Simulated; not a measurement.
## MgPbO2: relaxing a made-up structure

It takes space group P3m1 (No. 156, trigonal). Conventional cell: a = 3.426 Å, b = 3.426 Å, c = 6.397 Å, α = 90.00°, β = 90.00°, γ = 120.00°. Nearest to Pb lie 3 O at 2.29 Å. Nearest to Mg lie 4 O at 2.02 to 2.04 Å. O has 3 Mg at 2.02 Å nearest. O has 1 Mg at 2.04 Å and 3 Pb at 2.29 Å nearest. Farther neighbours and most contacts between anions are not listed.

| Item | Value |
| --- | --- |
| method | DFT, r2SCAN, plane-wave PAW, files of the set soft_1, scalar-relativistic, no spin, cell and ions relaxed at zero pressure; PAW set soft_1 |
| program | unnamed code |
| settings | cutoff 500 eV, 8×8×5 k-mesh, Fermi-Dirac occupations, smearing width 0.05 eV, PAW set soft 1 |
| cost | 1 run, 23 s in all on 4 threads of AMD EPYC 7B13 (Zen 3), shared host (the runs of this entry) |
| notes | Spin-orbit coupling is left out, which can matter for elements this heavy. |
| space group, relaxed | P3m1 |
| conventional cell | a = 3.426, b = 3.426, c = 6.397 Å; α = 90.0°, β = 90.0°, γ = 120.0° |
| volume per atom | 16.26 Å³ (guess 17.17) |

MgPbO2 relaxes to P3m1 with a = 3.426, b = 3.426 and c = 6.397 Å. The guessed volume was 6 % too large.

### GeW3: relaxing a made-up structure

It takes space group Fm-3m (No. 225, cubic). Conventional cell: a = 6.325 Å, b = 6.325 Å, c = 6.325 Å, α = 90.00°, β = 90.00°, γ = 90.00°. W has 8 W at 2.74 Å nearest. W has 4 W at 2.74 Å and 4 Ge at 2.74 Å nearest. Nearest to Ge lie 8 W at 2.74 Å. Farther neighbours are not listed.

- method: DFT, PBE, plane-wave PAW, files of the set soft_1, scalar-relativistic, no spin, cell and ions relaxed at zero pressure; PAW set soft_1
- program: unnamed code
- settings: cutoff 420 eV, 7×7×7 k-mesh, Fermi-Dirac occupations, smearing width 0.05 eV, PAW set soft 1
- cost: 1 run, 4 s in all on 4 threads of AMD EPYC 7B13 (Zen 3), shared host (the runs of this entry)
- notes: Spin-orbit coupling is left out, which can matter for elements this heavy. The runs have no spin, and magnetism wasn’t tested.
- space group, relaxed: Fm-3m
- conventional cell: a = 6.325, b = 6.325, c = 6.325 Å; α = 90.0°, β = 90.0°, γ = 90.0°
- volume per atom: 15.81 Å³ (guess 19.80)

GeW3 relaxes to Fm-3m with a = 6.325, b = 6.325 and c = 6.325 Å. The guessed volume was 25 % too large.

## Li2CaH4, from a guessed structure to a relaxed one

It takes space group I4/mmm (No. 139, tetragonal). The conventional cell has a = 4.299 Å, b = 4.299 Å, c = 11.264 Å, α = 90.00°, β = 90.00°, γ = 90.00°. Nearest to Ca lie 6 H at 2.15 Å. Nearest to Li lie 1 H at 1.71 Å. Nearest to H lie 2 Ca at 2.15 Å. Nearest to H lie 1 Li at 1.71 Å and 1 Ca at 2.15 Å. Farther neighbours are not listed.

| Property | Result |
| --- | --- |
| method | DFT, PBE, plane-wave PAW, files of the set soft_1, scalar-relativistic, no spin, cell and ions relaxed at zero pressure; PAW set soft_1 |
| program | unnamed code |
| settings | cutoff 420 eV, 11×11×11 k-mesh, Fermi-Dirac occupations, smearing width 0.05 eV, PAW set soft 1 |
| cost | 1 run, 20 s in all on 4 threads of AMD EPYC 7B13 (Zen 3), shared host (the runs of this entry) |
| space group, relaxed | I4/mmm |
| conventional cell | a = 4.299, b = 4.299, c = 11.264 Å; α = 90.0°, β = 90.0°, γ = 90.0° |
| volume per atom | 14.87 Å³ (guess 10.11) |

Li2CaH4 relaxes to I4/mmm with a = 4.299, b = 4.299 and c = 11.264 Å. The guessed volume was 32 % too small.

### GeW3, from a guessed structure to a relaxed one

Symmetry: P6_3/mmc, No. 194, hexagonal system. Conventional cell: a = 5.579 Å, b = 5.579 Å, c = 4.681 Å, α = 90.00°, β = 90.00°, γ = 120.00°. Nearest to W lie 8 W at 2.73 to 2.85 Å and 4 Ge at 2.79 to 2.86 Å. Nearest to Ge lie 12 W at 2.79 to 2.86 Å. Farther neighbours are not listed.

* method: DFT, PBE, plane-wave PAW, files of the set soft_1, scalar-relativistic, no spin, cell and ions relaxed at zero pressure; PAW set soft_1
* program: unnamed code
* settings: cutoff 420 eV, 5×5×6 k-mesh, Fermi-Dirac occupations, smearing width 0.05 eV, PAW set soft 1
* cost: 1 run, 14 s in all on 4 threads of AMD EPYC 7B13 (Zen 3), shared host (the runs of this entry)
* notes: Spin-orbit coupling is left out, which can matter for elements this heavy. The runs have no spin, and magnetism wasn’t tested.
* space group, relaxed: P6_3/mmc
* conventional cell: a = 5.579, b = 5.579, c = 4.681 Å; α = 90.0°, β = 90.0°, γ = 120.0°
* volume per atom: 15.77 Å³ (guess 19.32)

GeW3 relaxes to P6_3/mmc with a = 5.579, b = 5.579 and c = 4.681 Å. The guessed volume was 22 % too large.

[Hosts, paths, dates, database ids (printed as entryN), source tags and the programs' standing remarks are cut or masked in the printed files.]
